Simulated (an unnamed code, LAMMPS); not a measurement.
# Gaps and forces of glassy 73GeO2-27Al2O3 (mol %) (117 atoms) up the ladder of functionals, part 2 of 3

Aim: see how levels and forces of glassy 73GeO2-27Al2O3 (mol %) (117 atoms) change from semilocal to hybrid functionals, and at what cost.

unnamed code; Kohn-Sham DFT, PBE, PAW (set soft_2), plane waves.

The cell: 24 Ge, 18 Al and 75 O. The quench rate of 10 K/ps is many orders above laboratory rates. The starting topology of bonds comes from the classical model. Only the Γ point is sampled, in a cell whose shortest periodic width is 12 Å.

So far. Step 3 (Plane-wave single point): The r.m.s. force component of 1.1 eV/Å and the pressure of 8.9 GPa set the scale for the differences below.

**4. Functional HSE06**

HSE06 mixes in a quarter of exact exchange at short range, which counters self-interaction, at a higher cost.

This step: Kohn-Sham DFT, HSE06, PAW (set soft_2), plane waves (unnamed code).

Contents of input.yaml:

```yaml
crystal:
  lattice:
    - [11.75225, 0.0, 0.0]
    - [0.0, 11.75225, 0.0]
    - [0.0, 0.0, 11.75225]
  atoms:
    [... the 117 atom lines of step 3 ...]
kpoints:
  mp_grid: { grid: [1, 1, 1] }
hamiltonian:
  xc: hse06
scf:
  occupations: { method: fixed }
output:
  forces: true
  stress: true
  populations: true
  dos:
    method: { smearing: { sigma: 0.08 } }
    de: 0.1
    projected: { site_lists: { Al: [Al], Ge: [Ge], O: [O] } }
  eigenvalues: true
```

Launch:

```sh
> dft run input.yaml --threads 4 --pin off --max-ram 8192MiB --backend cpu --events-out ev --progress --plain --runs-dir out
```

Numbers of over 12 decimals in the logs are rounded to 6 here.

The log of the run:

```text
Warning: output.stress: scf.convergence.dr2_threshold = 1e-7 eV (the SCF's general default) is looser than the 1.6e-9 eV advised for a printed stress (1e-10 eV for each atom of the cell: 117, of which 16 are counted). What an SCF threshold leaves in a stress goes as its square root, and in the free energy as the threshold itself, and one threshold admits the most on a small cell: [...]
Warning: output.stress: scf.exx.energy_threshold = 1e-6 eV is looser than the 1.6e-7 eV advised for a stress under a hybrid functional (1e-8 eV for each atom of the cell: 117, of which 16 are counted). Every SCF of the exchange loop can meet its threshold on dr2 while the loop round them stops early: [...]
exact exchange: scf.exx.singularity resolves to wigner_seitz, which cuts the screened interaction at the faces of the exchange supercell's Wigner-Seitz cell, so that each pair interacts once, at the shortest of its separations (the periodic images that this leaves out come, [...]
[...]
davidson cushion auto → on  (no smearing: the cushion is to keep the highest requested band from converging to the state above it; pin scf.eigensolver.cushion to override)
Crystal: 117 atoms, lattice volume = 1623.166 Å³
Basis set: ecut = 420 eV, 31559 PW (Γ), exchange–correlation on 160×160×160 points (8 copies of the dense FFT grid, shifted against one another)
Bands: 537, of which v1, the nominal top of the filled ones, is band 420 counted from 1 (419 counted from 0)
Symmetry: 1 space group operations
[...]
k-points: 1
[...]
SCF iter   1: F=—  HF=-155348.091087 eV  |F-HF|=—  |Δ(HF+E_count)|=         —  Δρ=2.61e-3  dr2=1.33e-1  ethr=1.77e-3  ⟨swp⟩=10.0  Hψ=2638  notcnv=0
[...]
SCF iter   5: F=-155348.139739 eV  HF=-155348.139749 eV  |F-HF|=9.99e-6  |Δ(HF+E_count)|=   9.16e-4  Δρ=1.11e-4  dr2=1.39e-4  ethr=1.03e-7  ⟨swp⟩=4.0  Hψ=1574  notcnv=0
SCF 1 stopped early in 5 iterations: F = -155348.139739 eV  dr2 = 1.39e-4
[...]
Exchange kernel: α = 0.2500, screened, ω = 0.2079 Å⁻¹, Wigner–Seitz truncation, v(0) = 972.4701 eV·Å³, q-mesh 1×1×1, nearest image of the exchange supercell L = 11.75 Å, pair-density grid 60×60×60, without the augmentation charges, whose exchange is taken in its separable form (sized by the pseudopotential files, [...]
Frozen-core exchange: fock
SCF iter   1: F=—  HF=-155369.214085 eV  |F-HF|=—  |Δ(HF+E_count)|=         —  Δρ=9.70e-3  dr2=8.77e-1  ethr=1.66e-7  ⟨swp⟩=11.0  Hψ=3386  notcnv=0
[...]
SCF iter   6: F=—  HF=-155369.123603 eV  |F-HF|=—  |Δ(HF+E_count)|=   5.99e-4  Δρ=8.24e-5  dr2=1.65e-4  ethr=1.14e-8  ⟨swp⟩=3.0  Hψ=2732  notcnv=0
SCF iter   7: F=-155369.123569 eV  HF=-155369.123572 eV  |F-HF|=2.88e-6  |Δ(HF+E_count)|=   3.07e-5  Δρ=2.06e-5  dr2=7.37e-5  ethr=1.14e-8  ⟨swp⟩=3.0  Hψ=1383  notcnv=0
SCF 2 stopped early in 7 iterations: F = -155369.123569 eV  dr2 = 7.37e-5
  Residual-converged pass: ⟨swp⟩=3.0  Hψ=1469  notcnv=0  max |occ|·‖R‖ = 6.2e-6 eV (tolerance 6.7e-6 eV)  dr2=7.38e-5  dr2_onsite=6.71e-7  max |Δocc| = 0.0e0
[...]
hybrid outer 1: dexx = +3.622e-1 eV, tail = 1.27e-3 eV
[...]
Frozen-core exchange: fock
SCF iter   1: F=—  HF=-155369.124012 eV  |F-HF|=—  |Δ(HF+E_count)|=         —  Δρ=8.16e-5  dr2=9.54e-5  ethr=7.56e-7  ⟨swp⟩=5.0  Hψ=1314  notcnv=0
[...]
SCF iter   5: F=—  HF=-155369.124019 eV  |F-HF|=—  |Δ(HF+E_count)|=   8.13e-8  Δρ=1.97e-6  dr2=3.82e-8  ethr=1.29e-11  ⟨swp⟩=12.0  Hψ=1873  notcnv=0
SCF iter   6: F=-155369.124019 eV  HF=-155369.124019 eV  |F-HF|=3.49e-9  |Δ(HF+E_count)|=   8.85e-9  Δρ=5.63e-7  dr2=4.21e-9  ethr=7.95e-12 (applied; sched 4.28e-12)  ⟨swp⟩=3.0  Hψ=1419  notcnv=0
SCF 3 converged in 6 iterations: F = -155369.124019 eV  dr2 = 4.21e-9
[...]
hybrid outer 2: dexx = +9.671e-6 eV, tail = 1.49e-7 eV, Δε = 3.52e-3 eV (about 5.70e-5 eV left of the loop's levels), ΔF = 8.70e-3 eV/Å (tail 6.65e-4)
[...]
Frozen-core exchange: fock
SCF iter   1: F=—  HF=-155369.124018 eV  |F-HF|=—  |Δ(HF+E_count)|=         —  Δρ=1.38e-6  dr2=1.43e-8  ethr=8.90e-11  ⟨swp⟩=11.0  Hψ=1504  notcnv=0
[...]
SCF iter   2: F=-155369.124018 eV  HF=-155369.124018 eV  |F-HF|=6.69e-10  |Δ(HF+E_count)|=   3.73e-9  Δρ=4.00e-7  dr2=1.76e-9  ethr=6.98e-12 (applied; sched 1.58e-12)  ⟨swp⟩=3.0  Hψ=1246  notcnv=0
SCF 4 converged in 2 iterations: F = -155369.124018 eV  dr2 = 1.76e-9
[...]
hybrid SCF converged: 3 outer / 15 inner (+5 warm-up), last move |dexx| = 4.96e-9 eV, tail = 3.87e-9 eV
Stability not checked: this state was not tested for a lower state beside it, because the functional holds exact exchange (a hybrid, or Hartree-Fock), whose exchange loop this test does not read (fock_operator; see scf.lower_state_search)
Free energy (F): -155369.124018 eV
Frozen-core exchange: fock
[...]
Internal energy: -155369.124018 eV  (E = F + TS)
E sigma→0 (E₀):  -155369.124018 eV
Fermi energy:    2.778975 eV
[...]
Σ components = -155369.124018   (vs F -155369.124018, Δ=0.00e0)
--- Forces (eV/Å), atoms counted from 1 ---
  atom   1  Ge     2.33236257    -1.80335347    -0.58986410
  atom   2  Ge    -0.87973111    -0.35457097     0.98352044
  atom   3  Ge     1.49848941     0.35443722     0.33248050
  atom   4  Ge     2.41310480     0.49655956    -0.35552847
[...]
atom 117  O      2.41462085     0.10161070    -0.80632818
  max |Σ_I F_I| component: 1.79e-4 eV/Å
--- Stress (GPa, compression-positive) ---
        3.779226       0.910041      -0.173574
        0.910039       3.811833       0.180633
       -0.173575       0.180631       2.306749
  P = ⅓ Tr σ = 3.2993 GPa (32.993 kbar)
--- Band table (eV) ---
[...]
--- Löwdin populations: 117 sites ---
  site symbol       q [e]
     0     Ge     12.2550
     1     Ge     12.2852
     2     Ge     12.2696
[...]
116      O      6.8559
  spilling = 0.006204 (of n_electrons = 840.000000)
```

The job ended after 12 min (4 threads of Arm Neoverse V2, shared host; peak memory 6.4 GiB).

The program notes that the exchange threshold is loose for the stress and the SCF threshold is loose for the stress.

Forces differ from the reference by 181 meV/Å r.m.s., 16 % of their size; the pressure by -5.6 GPa and the gap by +1.8 eV. It took 12 min and 20 cycles; the reference's time can't be set against it, since the two runs asked for unlike analyses.

Read from the output:

```yaml
free_energy: -155369.1240 eV
free_energy_per_atom: -1327.9412 eV/atom
scf_cycles: 20
pressure: 3.299 GPa
r_m_s_force_component: 1.095 eV/Å
longest_force: 4.003 eV/Å
fermi_energy: 2.779 eV
spacing_of_highest_filled_and_lowest_empty_level: 3.97 eV
spilling_of_the_projection: 0.006204
```

Length of the force by element and coordination:

```csv
element,coordination,atoms,mean length of the force (eV/Å),spread,least,most
Al,all,18,1.90,0.833,0.632,3.67
Al,4,17,1.93,0.849,0.632,3.67
Al,5,1,1.44,0,1.44,1.44
Ge,all,24,1.93,0.898,0.569,3.87
O,all,75,1.54,0.865,0.300,4.00
O,2,56,1.61,0.934,0.300,4.00
O,3,19,1.34,0.571,0.415,2.87
```

Löwdin charges by element and coordination (they lack the spilled electrons, 0.045 e an atom on average):

```csv
element,coordination,atoms,mean charge (e),spread,least,most
Al,all,18,1.43,0.0231,1.40,1.50
Al,4,17,1.44,0.0225,1.41,1.50
Al,5,1,1.40,0,1.40,1.40
Ge,all,24,1.74,0.0192,1.69,1.77
O,all,75,-0.831,0.043,-0.937,-0.746
O,2,56,-0.828,0.041,-0.937,-0.754
O,3,19,-0.839,0.0477,-0.913,-0.746
```

Density of states as counts of states in windows of 1 eV (from the Fermi level), total and the larger projections:

```csv
from (eV),to (eV),total,O p,Ge p
-14,-12,0.0,0.0,0.0
-12,-11,1.8,1.1,0.1
-11,-10,8.2,5.0,0.2
-10,-9,12.0,7.5,0.5
-9,-8,13.9,9.0,1.0
-8,-7,17.4,12.4,1.5
-7,-6,35.7,27.1,4.5
-6,-5,47.3,37.1,5.9
-5,-4,45.1,37.4,3.3
-4,-3,57.1,50.4,2.2
-3,-2,87.0,81.1,1.7
-2,-1,88.7,85.1,0.9
-1,0,35.3,34.2,0.2
0,1,0.4,0.4,0.0
1,3,0.0,0.0,0.0
3,4,1.8,0.1,0.1
4,5,0.7,0.1,0.0
```

The curve was stored every 0.10 eV, coarse against its broadening of 0.08 eV, so these counts are rough.

With fixed occupations the program's Fermi level is the highest filled level; weight inside the gap is the broadening of levels at its edges.

Between -26 and -14 eV lie 178 more states.

The stored curve holds about 628 of the 840 electrons; the rest, give or take the few that broadening carries across the Fermi level, lie in deeper levels below its range.

The levels nearest the highest filled one (over half full), pooled over k-points and spins:

```csv
level less the highest filled one (eV),occupation
-0.493,2
-0.457,2
-0.384,2
-0.327,2
-0.142,2
0,2
3.97,0
5.09,0
5.36,0
5.62,0
5.72,0
5.95,0
```

**5. Functional r2SCAN (500 eV)**

The meta-GGA r2SCAN uses the kinetic energy density as well as the density and its gradient. Besides, the cutoff goes from 420 to 500 eV.

This step: Kohn-Sham DFT, r2SCAN, PAW (set soft_2), plane waves (unnamed code).

input.yaml, as its differences from that of step 4:

```diff
@@ -10,3 +10,3 @@
 hamiltonian:
-  xc: hse06
+  xc: r2scan
 scf:
```

The log of the run:

```text
[...]
Crystal: 117 atoms, lattice volume = 1623.166 Å³
Basis set: ecut = 500 eV, 41347 PW (Γ), exchange–correlation on 360×360×360 points (64 copies of the dense FFT grid, shifted against one another)
Bands: 537, of which v1, the nominal top of the filled ones, is band 420 counted from 1 (419 counted from 0)
Symmetry: 1 space group operations
[...]
k-points: 1
[...]
SCF iter   1: F=—  HF=-155690.931003 eV  |F-HF|=—  |Δ(HF+E_count)|=         —  Δρ=8.68e-3  dr2=9.32e-1  dr2_τ=7.29e0  ethr=1.77e-3  ⟨swp⟩=5.0  Hψ=1817  notcnv=0  defer=115
[...]
SCF iter   8: F=—  HF=-155693.264067 eV  |F-HF|=—  |Δ(HF+E_count)|=   1.78e-6  Δρ=5.57e-6  dr2=5.25e-7  dr2_τ=4.31e-8  ethr=4.60e-10  ⟨swp⟩=2.0  Hψ=725  notcnv=0  defer=112
SCF iter   9: F=-155693.264067 eV  HF=-155693.264067 eV  |F-HF|=1.73e-8  |Δ(HF+E_count)|=   4.24e-7  Δρ=2.28e-6  dr2=8.42e-8  dr2_τ=8.30e-9  ethr=1.19e-11  ⟨swp⟩=17.0  Hψ=2936  notcnv=0
SCF 1 converged in 9 iterations: F = -155693.264067 eV  dr2 = 8.42e-8
[...]
SCF converged after 9 iterations
Free energy (F): -155693.264067 eV
[...]
Internal energy: -155693.264067 eV  (E = F + TS)
E sigma→0 (E₀):  -155693.264067 eV
Fermi energy:    3.596682 eV
[...]
Σ components = -155693.264067   (vs F -155693.264067, Δ=0.00e0)
--- Forces (eV/Å), atoms counted from 1 ---
  atom   1  Ge     2.28443534    -1.82468034    -0.57757410
  atom   2  Ge    -0.81582735    -0.33248543     0.98644415
  atom   3  Ge     1.47660724     0.31984534     0.32762245
  atom   4  Ge     2.36939065     0.51595388    -0.33895533
[...]
atom 117  O      2.48051656     0.12477149    -0.87077113
  max |Σ_I F_I| component: 1.48e-4 eV/Å
--- Stress (GPa, compression-positive) ---
        3.868024       0.809163      -0.151807
        0.809197       3.898167       0.180055
       -0.151830       0.180097       2.420434
  P = ⅓ Tr σ = 3.3955 GPa (33.955 kbar)
--- Band table (eV) ---
[...]
--- Löwdin populations: 117 sites ---
  site symbol       q [e]
     0     Ge     12.2698
     1     Ge     12.3028
     2     Ge     12.2839
[...]
116      O      6.8514
  spilling = 0.006128 (of n_electrons = 840.000000)
```

It took 72 s on 4 threads; peak memory 4.9 GiB.

Forces differ from the reference by 147 meV/Å r.m.s., 13 % of their size; the pressure by -5.5 GPa and the gap by +0.59 eV. It took 72 s and 9 cycles; the reference's time can't be set against it, since the two runs asked for unlike analyses.

**6. Functional LDA**

LDA has no gradient correction and tends to overbind.

This step: Kohn-Sham DFT, LDA, PAW (set soft_2), plane waves (unnamed code).

input.yaml, as its differences from that of step 5:

```diff
@@ -10,3 +10,3 @@
 hamiltonian:
-  xc: r2scan
+  xc: lda
 scf:
```

The log of the run:

```text
[...]
Crystal: 117 atoms, lattice volume = 1623.166 Å³
Basis set: ecut = 420 eV, 31559 PW (Γ)
Bands: 537, of which v1, the nominal top of the filled ones, is band 420 counted from 1 (419 counted from 0)
Symmetry: 1 space group operations
[...]
k-points: 1
[...]
SCF iter   1: F=—  HF=-152095.326509 eV  |F-HF|=—  |Δ(HF+E_count)|=         —  Δρ=1.44e-2  dr2=3.10e0  ethr=1.77e-3  ⟨swp⟩=5.0  Hψ=1820  notcnv=0  defer=114
[...]
SCF iter   9: F=—  HF=-152094.402380 eV  |F-HF|=—  |Δ(HF+E_count)|=   7.78e-8  Δρ=3.59e-6  dr2=2.46e-7  ethr=2.96e-10  ⟨swp⟩=2.0  Hψ=707  notcnv=0  defer=112
SCF iter  10: F=-152094.402381 eV  HF=-152094.402381 eV  |F-HF|=5.59e-9  |Δ(HF+E_count)|=   1.56e-7  Δρ=1.68e-6  dr2=4.51e-8  ethr=1.19e-11  ⟨swp⟩=15.0  Hψ=2768  notcnv=0
SCF 1 converged in 10 iterations: F = -152094.402381 eV  dr2 = 4.51e-8
[...]
SCF converged after 10 iterations
Free energy (F): -152094.402381 eV
[...]
Internal energy: -152094.402381 eV  (E = F + TS)
E sigma→0 (E₀):  -152094.402381 eV
Fermi energy:    3.617542 eV
[...]
Σ components = -152094.402381   (vs F -152094.402381, Δ=0.00e0)
--- Forces (eV/Å), atoms counted from 1 ---
  atom   1  Ge     2.19230768    -1.70353475    -0.51388321
  atom   2  Ge    -0.80306996    -0.38000068     0.93372697
  atom   3  Ge     1.38981063     0.28511355     0.34004854
  atom   4  Ge     2.27845324     0.46836367    -0.39113965
[...]
atom 117  O      2.38653006     0.10858130    -0.77059142
  max |Σ_I F_I| component: 1.59e-4 eV/Å
--- Stress (GPa, compression-positive) ---
        1.129605       0.722328      -0.176177
        0.722328       1.219439       0.184291
       -0.176177       0.184291      -0.231313
  P = ⅓ Tr σ = 0.7059 GPa (7.059 kbar)
--- Band table (eV) ---
[...]
--- Löwdin populations: 117 sites ---
  site symbol       q [e]
     0     Ge     12.3952
     1     Ge     12.4265
     2     Ge     12.4084
[...]
116      O      6.7866
  spilling = 0.006109 (of n_electrons = 840.000000)
```

It took 33 s on 4 threads; peak memory 2.2 GiB.

Forces differ from the reference by 186 meV/Å r.m.s., 17 % of their size; the pressure by -8.2 GPa and the gap by -0.11 eV.

**7. Functional PBEsol**

PBEsol restores the gradient expansion of exchange for slowly varying densities and usually gives shorter bonds in solids than PBE.

This step: Kohn-Sham DFT, PBEsol, PAW (set soft_2), plane waves (unnamed code).

input.yaml, as its differences from that of step 6:

```diff
@@ -10,3 +10,3 @@
 hamiltonian:
-  xc: lda
+  xc: pbesol
 scf:
```

The log of the run:

```text
[...]
Crystal: 117 atoms, lattice volume = 1623.166 Å³
Basis set: ecut = 420 eV, 31559 PW (Γ), exchange–correlation on 160×160×160 points (8 copies of the dense FFT grid, shifted against one another)
Bands: 537, of which v1, the nominal top of the filled ones, is band 420 counted from 1 (419 counted from 0)
Symmetry: 1 space group operations
[...]
k-points: 1
[...]
SCF iter   1: F=—  HF=-153626.981212 eV  |F-HF|=—  |Δ(HF+E_count)|=         —  Δρ=1.23e-2  dr2=1.94e0  ethr=1.77e-3  ⟨swp⟩=5.0  Hψ=1820  notcnv=0  defer=114
[...]
SCF iter   9: F=—  HF=-153626.442957 eV  |F-HF|=—  |Δ(HF+E_count)|=   4.96e-7  Δρ=3.12e-6  dr2=1.81e-7  ethr=2.28e-10  ⟨swp⟩=2.0  Hψ=710  notcnv=0  defer=112
SCF iter  10: F=-153626.442957 eV  HF=-153626.442957 eV  |F-HF|=2.64e-8  |Δ(HF+E_count)|=   2.21e-7  Δρ=1.32e-6  dr2=3.14e-8  ethr=1.19e-11  ⟨swp⟩=15.0  Hψ=2707  notcnv=0
SCF 1 converged in 10 iterations: F = -153626.442957 eV  dr2 = 3.14e-8
[...]
SCF converged after 10 iterations
Free energy (F): -153626.442957 eV
[...]
Internal energy: -153626.442957 eV  (E = F + TS)
E sigma→0 (E₀):  -153626.442957 eV
Fermi energy:    3.888002 eV
[...]
Σ components = -153626.442957   (vs F -153626.442957, Δ=0.00e0)
--- Forces (eV/Å), atoms counted from 1 ---
  atom   1  Ge     2.19660858    -1.79346793    -0.57469541
  atom   2  Ge    -0.71097521    -0.32986414     1.00567271
  atom   3  Ge     1.42681994     0.33157627     0.34532890
  atom   4  Ge     2.27895354     0.49798938    -0.31490975
[...]
atom 117  O      2.64680458     0.20781245    -0.99187397
  max |Σ_I F_I| component: 7.28e-5 eV/Å
--- Stress (GPa, compression-positive) ---
        5.523227       0.511630      -0.132212
        0.511628       5.670812       0.173480
       -0.132212       0.173478       4.275273
  P = ⅓ Tr σ = 5.1564 GPa (51.564 kbar)
--- Band table (eV) ---
[...]
--- Löwdin populations: 117 sites ---
  site symbol       q [e]
     0     Ge     12.3711
     1     Ge     12.4039
     2     Ge     12.3851
[...]
116      O      6.7980
  spilling = 0.006101 (of n_electrons = 840.000000)
```

The job ended after 34 s (4 threads; peak memory 2.4 GiB; 2.2 min of CPU time).

Forces differ from the reference by 90 meV/Å r.m.s., 8.0 % of their size; the pressure by -3.7 GPa and the gap by -0.055 eV.

**8. Another setting: scf.lower_state_search = "light"**

Changed here: scf.lower_state_search = "light".

This step: Kohn-Sham DFT, PBE, PAW (set soft_2), plane waves (unnamed code).

input.yaml, the sections that differ from step 7:

```yaml
hamiltonian:
  xc: pbe
scf:
  occupations: { method: fixed }
  lower_state_search: light
output:
  forces: true
  stress: true
  populations: intrinsic
  dos:
    method: { smearing: { sigma: 0.15 } }
    de: 0.1
    projected: { site_lists: { Al: [Al], Ge: [Ge], O: [O] } }
  eigenvalues: true
# crystal, kpoints: as in step 7
```

The log of the run:

```text
[...]
Crystal: 117 atoms, lattice volume = 1623.166 Å³
Basis set: ecut = 420 eV, 31559 PW (Γ), exchange–correlation on 160×160×160 points (8 copies of the dense FFT grid, shifted against one another)
Bands: 537, of which v1, the nominal top of the filled ones, is band 420 counted from 1 (419 counted from 0)
Symmetry: 1 space group operations
[...]
k-points: 1
[...]
SCF iter   1: F=—  HF=-155348.040219 eV  |F-HF|=—  |Δ(HF+E_count)|=         —  Δρ=2.51e-3  dr2=1.27e-1  ethr=1.77e-3  ⟨swp⟩=5.0  Hψ=1814  notcnv=0  defer=115
[...]
SCF iter   8: F=—  HF=-155348.050163 eV  |F-HF|=—  |Δ(HF+E_count)|=   7.56e-7  Δρ=5.48e-6  dr2=4.23e-7  ethr=2.37e-10  ⟨swp⟩=2.0  Hψ=845  notcnv=0  defer=112
SCF iter   9: F=-155348.050163 eV  HF=-155348.050163 eV  |F-HF|=2.97e-9  |Δ(HF+E_count)|=   1.35e-7  Δρ=1.63e-6  dr2=4.29e-8  ethr=1.19e-11  ⟨swp⟩=15.0  Hψ=2882  notcnv=0
SCF 1 converged in 9 iterations: F = -155348.050163 eV  dr2 = 4.29e-8
[...]
SCF converged after 9 iterations
Free energy (F): -155348.050163 eV
[...]
Internal energy: -155348.050163 eV  (E = F + TS)
E sigma→0 (E₀):  -155348.050163 eV
Fermi energy:    4.008438 eV
[...]
Σ components = -155348.050163   (vs F -155348.050163, Δ=0.00e0)
--- Forces (eV/Å), atoms counted from 1 ---
  atom   1  Ge     2.19177776    -1.87496519    -0.65751403
  atom   2  Ge    -0.64627804    -0.27832809     1.09844169
  atom   3  Ge     1.45609241     0.37983745     0.31518580
  atom   4  Ge     2.27224946     0.50161043    -0.23919216
[...]
atom 117  O      2.87093646     0.14665986    -1.10655961
  max |Σ_I F_I| component: 1.74e-4 eV/Å
--- Stress (GPa, compression-positive) ---
        9.187013       0.478911      -0.092948
        0.478909       9.412734       0.167687
       -0.092948       0.167682       8.016835
  P = ⅓ Tr σ = 8.8722 GPa (88.722 kbar)
--- Band table (eV) ---
[...]
--- intrinsic populations: 117 sites ---
  site symbol       q [e]
     0     Ge     12.3595
     1     Ge     12.3902
     2     Ge     12.3717
[...]
116      O      6.8792
  spilling = -0.000000 (of n_electrons = 840.000000)
```

Wall time 32 s (4 threads); peak memory 2.4 GiB; 2.1 min of CPU time.

Forces differ from the reference by 0 meV/Å r.m.s., 0 % of their size. The change had no effect here: energy, forces and cycles are those of the reference.

**9. What each setting buys**

Each row is set against the plane-wave reference (Kohn-Sham DFT, PBE, PAW (set soft_2), plane waves; r.m.s. force component 1.13 eV/Å). Energies are set beside the reference only for runs with its functional, potentials and electron count. Times are for 4 threads of Arm Neoverse V2, shared host. The reference's time includes grids, which some other runs skip.

```csv
run,"Δ force, r.m.s. (meV/Å)",share of r.m.s. force (%),Δ energy (meV/atom),Δ pressure (GPa),Δ gap (eV),cycles,time,host memory (GiB)
reference,-,-,-,-,-,9,41 s,2.4
functional HSE06,181,16.1,-,-5.57,1.76,20,12 min,6.4
functional r2SCAN (500 eV),147,13.1,-,-5.48,0.594,9,72 s,4.9
functional LDA,186,16.6,-,-8.17,-0.114,10,33 s,2.2
functional PBEsol,89.7,7.96,-,-3.72,-0.0547,10,34 s,2.4
scf.lower_state_search = "light",0,0,0,0,0,9,32 s,2.4
```

(Part 2 of 3 ends here.)

[Logs are printed without paths, hosts, clocks, repeated set-up lines and the standing remarks that a program may print on its own settings, such as how far it seeks lower states.]

[Hosts, paths, dates, database ids (printed as entryN), source tags and the programs' standing remarks are cut or masked in the printed files.]
